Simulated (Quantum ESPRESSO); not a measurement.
# Energy and gap at +3 % biaxial strain: 1T-PtTe2, 1 layer

Method. Quantum ESPRESSO 7.5 driven by ASE, PBE, GBRV ultrasoft, ESM (bc1); atomic heights clamped; cell area 14.018 Å² at zero strain.

```tsv
strain (%)	energy (meV a cell)	gap on the mesh (eV)
−3	154.95	0.595
−1.5	45.86	0.698
0	0.00	0.787
+1.5	9.74	0.825
```

To predict: What are energy and gap at +3 %, and how stiff is the sheet?

By hand: About zero, E'' = (45.86 + 9.74 − 2 × 0.00)/1.5² = 24.71 meV per %² and E' = (9.74 − 45.86)/3 = −12.04 meV per %. With E = A K ε², where K = (C11 + C22)/2 + C12 (C11 + C12 for a hexagonal sheet), K = 24.71 × 10/(2 × 14.018) × 16.02 = 141 N/m. The parabola gives E(+3 %) = 0.00 + 3 × (−12.04) + 4.5 × 24.71 = 75.1 meV. Continuing the last slope, the gap is 2 × 0.825 − 0.787 = 0.863 eV.

What the calculation gave: E = 67.8 meV and the gap 0.831 eV. The parabola misses by +7.3 meV, too high, since bonds soften under tension. The gap's line misses by +0.032 eV: the gap is not linear in strain.

**Limits.** Clamped heights stiffen sheets with several planes. Semilocal gap, no spin-orbit coupling.

Measured cost: 2.6 min on 4 MPI ranks of Arm Neoverse V2, shared host (Quantum ESPRESSO, whole script of 5 runs, PBE, Te2Pt, k-mesh 12×12×1, cutoff 40 Ry).

[Logs are printed without paths, hosts, clocks, repeated set-up lines and the standing remarks that a program may print on its own settings, such as how far it seeks lower states.]
